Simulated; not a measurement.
# ZrTeSe monolayer, Janus: phonon inputs changed

Aim: a phonon run on ZrTeSe monolayer, Janus at the usual settings, then tests of other inputs against it.

Program: an electronic-structure code. Level of theory: DFT PBE, scalar-relativistic, plane waves, PAW. Results are calculated unless marked as measured.

This is a report of a sequence of runs, with most program output left out.

## Step 1: The structure

The cell holds 3 atoms: 1 Zr, 1 Se and 1 Te. Cell: a = 3.890 Å, b = 3.890 Å, c = 30.000 Å, α = 90.0°, β = 90.0°, γ = 120.0°. Vacuum lies along c.

Coordinates:

```cif
data_structure
_symmetry_space_group_name_H-M 'P 1'
_symmetry_Int_Tables_number 1
_cell_length_a 3.8905
_cell_length_b 3.8905
_cell_length_c 30.0000
_cell_angle_alpha 90.000
_cell_angle_beta 90.000
_cell_angle_gamma 120.000
_cell_volume 393.24
loop_
_atom_site_label
_atom_site_type_symbol
_atom_site_fract_x
_atom_site_fract_y
_atom_site_fract_z
_atom_site_occupancy
Zr1 Zr 0.00000 0.00000 0.33673 1
Se2 Se 0.33333 0.66667 0.38603 1
Te3 Te 0.66667 0.33333 0.27390 1
```

## Step 2: Zone-centre response

The cell comes from relaxations at this level that are not shown. The zone centre comes first: it holds the modes that light can see, as far as symmetry allows. No field response is asked, since the mesh shows no gap.

Contents of input.yaml:

```yaml
crystal:
  lattice:
    - [3.8904853161, 0.0, 0.0]
    - [-1.945242658, 3.3692591168, 0.0]
    - [0.0, 0.0, 30.0]
  atoms:
    - { symbol: Zr, position: [0.0, 0.0, 0.3367333867] }
    - { symbol: Se, position: [0.3333333333, 0.6666666667, 0.3860326785] }
    - { symbol: Te, position: [0.6666666667, 0.3333333333, 0.2739006014] }
  periodic: [true, true, false]
kpoints:
  mp_grid: { grid: [12, 12, 1] }
hamiltonian:
  xc: pbe
scf:
  occupations: { method: methfessel_paxton, width: 0.15 }
output:
  eigenvalues: true
phonons:
  method: dfpt
```

Run with:

```sh
$ dft run input.yaml --threads 8 --pin off --max-ram 14336MiB --backend cpu --events-out ev --progress --plain --runs-dir out
```

Wall time 48 s (8 threads of Arm Neoverse V2, shared host); peak memory 2.3 GiB; 5.9 min of CPU time.

This step gave:

```
gap on the k-mesh                                       : 0 eV
sum-rule residual before enforcement                    : 5.24e-5 eV/Å²
point group                                             : 3m
area per atom                                           : 4.369 Å²
highest optical mode at the zone centre (no LO-TO term) : 236.1 cm⁻¹
lowest optical zone-centre mode                         : 93.27 cm⁻¹
```

Patterns of degenerate modes are one choice out of their space. Modes at Γ, with each element's share of the kinetic energy:

| mode | frequency (cm⁻¹) | symmetry | Zr % | Se % | Te % |
| --- | --- | --- | --- | --- | --- |
| 1 | 0.0 | acoustic | 31 | 27 | 43 |
| 2 | 0.0 | acoustic | 31 | 27 | 43 |
| 3 | 0.0 | acoustic | 31 | 27 | 43 |
| 4 | 93.3 | E | 36 | 9 | 55 |
| 5 | 93.3 | E | 36 | 9 | 55 |
| 6 | 141.7 | E | 34 | 64 | 2 |
| 7 | 141.7 | E | 34 | 64 | 2 |
| 8 | 155.4 | A1 | 2 | 50 | 47 |
| 9 | 236.1 | A1 | 67 | 23 | 10 |

Displacements in mode 5 (93.3 cm⁻¹), the largest set to 1:
```
Zr1  0.00 -0.95  0.00
Se2  0.00 -0.52  0.00
Te3  0.00  1.00  0.00
```

Displacements in mode 9 (236.1 cm⁻¹), the largest set to 1:
```
Zr1  0.00  0.00  1.00
Se2  0.00  0.00 -0.64
Te3  0.00  0.00 -0.32
```

Before it was imposed, the acoustic sum rule was missed by 5.2e-5 eV/Å². Small misses are needed for a sound result but don't prove that mesh and cutoff are converged. The lowest optical mode is real, 93.3 cm⁻¹.

## Step 3: Phonons on a q mesh

Stability and thermal properties need the whole zone. Linear response on a 3×3×1 q mesh gives force constants as far as a supercell of that size would.

input.yaml: that of step 2 with these lines changed.

```diff
@@ -20 +20,10 @@
   method: dfpt
+  qmesh: [3, 3, 1]
+  temperatures: { t_max: 1000, t_step: 50 }
+  qpath:
+    path:
+      - [0.0, 0.0, 0.0]
+      - [0.5, 0.0, 0.0]
+      - [0.33333333, 0.33333333, 0.0]
+      - [0.0, 0.0, 0.0]
+    npoints: 10
```

Elapsed: 3.3 min, on 8 threads; peak memory 2.8 GiB.

This step gave:

* sum-rule residual before enforcement: 7.35e-5 eV/Å²
* lowest frequency on the path: -3.617 cm⁻¹
* highest frequency on the path or at a solved wavevector: 236.1 cm⁻¹
* lowest mode on the q mesh (acoustic modes at Γ apart): 46.69 cm⁻¹

Frequencies (cm⁻¹) solved at each irreducible wavevector; negative means imaginary. Frequencies by wavevector, by row:

| q in reciprocal lattice units | star | mode 1 | mode 2 | mode 3 | mode 4 | mode 5 | mode 6 | mode 7 | mode 8 | mode 9 |
| --- | --- | --- | --- | --- | --- | --- | --- | --- | --- | --- |
| 0 0 0 | 1 | 0 | 0 | 0 | 93.3 | 93.3 | 141.7 | 141.7 | 155.4 | 236.1 |
| 0 0.3333 0 | 6 | 46.7 | 65.1 | 84.3 | 97.9 | 130.4 | 136.9 | 151.6 | 179.5 | 222.5 |
| 0.3333 0.3333 0 | 2 | 60.7 | 98.8 | 105.1 | 120.4 | 132 | 140.9 | 171.1 | 186.9 | 207 |

Symmetry leaves 3 wavevectors to solve. The lowest mode among them, the acoustic zeros apart, lies at q = (0, 0.333, 0) and is real, 46.7 cm⁻¹.

## Step 4: Test: SCF threshold 1e-05 eV

The change under test: SCF threshold 1e-05 eV. Left out, the threshold of a response run is 1e-10 eV or tighter, since second derivatives need a tighter ground state than energies do; the typed value is looser. Against the base run the input also has a 2×2×1 q mesh and a cap on SCF iterations.

input.yaml: that of step 3 with these lines changed.

```diff
@@ -16,2 +16,4 @@
   occupations: { method: methfessel_paxton, width: 0.15 }
+  max_iter: 70
+  convergence: { dr2_threshold: 1.0e-05 }
 output:
@@ -20,3 +22,3 @@
   method: dfpt
-  qmesh: [3, 3, 1]
+  qmesh: [2, 2, 1]
   temperatures: { t_max: 1000, t_step: 50 }
```

The job ended after 98 s (8 threads; peak memory 2.2 GiB).

This step gave:

```yaml
sum_rule_residual_before_enforcement: 0.02235 eV/Å²
lowest_frequency_on_the_path: 0 cm⁻¹
mean_frequency: 121.2 cm⁻¹
lowest_mode_on_the_q_mesh_acoustic_modes_at_gamma_apart: 51.95 cm⁻¹
zero_point_energy_per_atom: 22.53 meV
heat_capacity_at_300_k: 24.12 J/(mol atoms K)
vibrational_entropy_at_300_k: 41.54 J/(mol atoms K)
```

Frequencies (cm⁻¹) solved at each irreducible wavevector; negative means imaginary. Frequencies by wavevector, by row:

| q in reciprocal lattice units | star | mode 1 | mode 2 | mode 3 | mode 4 | mode 5 | mode 6 | mode 7 | mode 8 | mode 9 |
| --- | --- | --- | --- | --- | --- | --- | --- | --- | --- | --- |
| 0 0 0 | 1 | 0 | 0 | 0 | 93.3 | 93.3 | 141.7 | 141.7 | 155.4 | 236.1 |
| 0 -0.5 0 | 3 | 52 | 62.4 | 80.1 | 107.7 | 131.4 | 132.4 | 145.2 | 173.2 | 226 |

Patterns of degenerate modes are one choice out of their space. The modes at Γ (shares of kinetic energy by element, %):

(Unchanged from step 2.)

With SCF threshold 1e-05 eV the modes at Γ move by less than 0.1 cm⁻¹.

## Step 5: Test: SCF threshold 1e-07 eV

The change under test: SCF threshold 1e-07 eV. Left out, the threshold of a response run is 1e-10 eV or tighter, since second derivatives need a tighter ground state than energies do; the typed value is looser. Against the base run the input also has a 2×2×1 q mesh.

input.yaml: that of step 4 with these lines changed.

```diff
@@ -16,4 +16,3 @@
   occupations: { method: methfessel_paxton, width: 0.15 }
-  max_iter: 70
-  convergence: { dr2_threshold: 1.0e-05 }
+  convergence: { dr2_threshold: 1.0e-07 }
 output:
```

Wall time 1.7 min (8 threads); peak memory 2.2 GiB.

Numbers from this step:

* sum-rule residual before enforcement: 0.002481 eV/Å²
* lowest mode on the q mesh (acoustic modes at Γ apart): 51.97 cm⁻¹

Frequencies (cm⁻¹) solved at each irreducible wavevector; negative means imaginary. Frequencies by wavevector, by row:

| q in reciprocal lattice units | star | mode 1 | mode 2 | mode 3 | mode 4 | mode 5 | mode 6 | mode 7 | mode 8 | mode 9 |
| --- | --- | --- | --- | --- | --- | --- | --- | --- | --- | --- |
| 0 0 0 | 1 | 0 | 0 | 0 | 93.3 | 93.3 | 141.7 | 141.7 | 155.4 | 236.1 |
| 0 -0.5 0 | 3 | 52 | 62.4 | 80.1 | 107.7 | 131.4 | 132.4 | 145.2 | 173.2 | 226 |

Patterns of degenerate modes are one choice out of their space. The modes at Γ (shares of kinetic energy by element, %):

(Unchanged from step 2.)

With SCF threshold 1e-07 eV the modes at Γ move by less than 0.1 cm⁻¹.

## Step 6: Test: Fermi-Dirac smearing 0.25 eV

The change under test: Fermi-Dirac smearing 0.25 eV. Smearing changes how the states near the Fermi level or the gap screen a displacement. Against the base run the input also has a 2×2×1 q mesh.

input.yaml: that of step 5 with these lines changed.

```diff
@@ -15,4 +15,3 @@
 scf:
-  occupations: { method: methfessel_paxton, width: 0.15 }
-  convergence: { dr2_threshold: 1.0e-07 }
+  occupations: { method: fermi_dirac, width: 0.25 }
 output:
```

It took 1.9 min on 8 threads; peak memory 2.3 GiB; 15 min of CPU time.

Numbers from this step:

- sum-rule residual before enforcement: 3.03e-4 eV/Å²
- lowest frequency on the path: -1.534 cm⁻¹
- highest frequency on the path or at a solved wavevector: 232.5 cm⁻¹
- mean frequency: 123.8 cm⁻¹
- highest optical mode at the zone centre (no LO-TO term): 232.5 cm⁻¹
- lowest optical zone-centre mode: 97.7 cm⁻¹
- lowest mode on the q mesh (acoustic modes at Γ apart): 61.03 cm⁻¹
- zero-point energy per atom: 23 meV
- heat capacity at 300 K: 24.09 J/(mol atoms K)
- vibrational entropy at 300 K: 40.89 J/(mol atoms K)

Frequencies (cm⁻¹) solved at each irreducible wavevector; negative means imaginary. Frequencies by wavevector, by row:

| q in reciprocal lattice units | star | mode 1 | mode 2 | mode 3 | mode 4 | mode 5 | mode 6 | mode 7 | mode 8 | mode 9 |
| --- | --- | --- | --- | --- | --- | --- | --- | --- | --- | --- |
| 0 0 0 | 1 | 0 | 0 | 0 | 97.7 | 97.7 | 147.3 | 147.3 | 151.5 | 232.5 |
| 0 -0.5 0 | 3 | 61 | 77.3 | 97.5 | 103.4 | 131 | 142 | 145.2 | 173.2 | 220.5 |

Patterns of degenerate modes are one choice out of their space. The modes at Γ (shares of kinetic energy by element, %):

| mode | frequency (cm⁻¹) | symmetry | Zr % | Se % | Te % |
| --- | --- | --- | --- | --- | --- |
| 1 | 0.0 | acoustic | 31 | 27 | 43 |
| 2 | 0.0 | acoustic | 31 | 27 | 43 |
| 3 | 0.0 | acoustic | 31 | 27 | 43 |
| 4 | 97.7 | E | 30 | 13 | 57 |
| 5 | 97.7 | E | 30 | 13 | 57 |
| 6 | 147.3 | E | 39 | 60 | 1 |
| 7 | 147.3 | E | 39 | 60 | 1 |
| 8 | 151.5 | A1 | 3 | 48 | 49 |
| 9 | 232.5 | A1 | 66 | 26 | 8 |

With Fermi-Dirac smearing 0.25 eV the modes at Γ move by up to 5.5 cm⁻¹.

## Step 7: What came out

| Quantity | Value |
| --- | --- |
| highest optical mode at the zone centre (no LO-TO term), base | 236 cm⁻¹ |
| lowest optical zone-centre mode, base | 93.3 cm⁻¹ |
| highest optical mode at the zone centre (no LO-TO term), SCF threshold 1e-05 eV | 236 cm⁻¹ |
| lowest optical zone-centre mode, SCF threshold 1e-05 eV | 93.3 cm⁻¹ |
| highest optical mode at the zone centre (no LO-TO term), SCF threshold 1e-07 eV | 236 cm⁻¹ |
| lowest optical zone-centre mode, SCF threshold 1e-07 eV | 93.3 cm⁻¹ |
| highest optical mode at the zone centre (no LO-TO term), Fermi-Dirac smearing 0.25 eV | 232 cm⁻¹ |
| lowest optical zone-centre mode, Fermi-Dirac smearing 0.25 eV | 97.7 cm⁻¹ |

What this shows: Of the tests that ran, the largest move (5.5 cm⁻¹) comes with Fermi-Dirac smearing 0.25 eV. With SCF threshold 1e-05 eV the modes at Γ move by less than 0.1 cm⁻¹. With SCF threshold 1e-07 eV the modes at Γ move by less than 0.1 cm⁻¹. With Fermi-Dirac smearing 0.25 eV the modes at Γ move by up to 5.5 cm⁻¹. With no gap, or one that is small against the smearing, the frequencies hang on the k mesh and the smearing, most of all near Kohn anomalies. In a sheet or slab the interpolated bending branch near Γ is rough, since the rotational sum rule isn't imposed. A semilocal functional can close a gap that the real compound would have, so the metallic treatment may be an artefact of the level. Spin-orbit coupling is left out, which can matter for the heavy elements here. The starting cell was built on a prototype and not taken from a measurement. These are harmonic frequencies at zero temperature: anharmonic shifts, linewidths and thermal expansion are left out.

[Logs are printed without paths, hosts, clocks, repeated set-up lines and the standing remarks that a program may print on its own settings, such as how far it seeks lower states.]

[Hosts, paths, dates, database ids (printed as entryN), source tags and the programs' standing remarks are cut or masked in the printed files.]
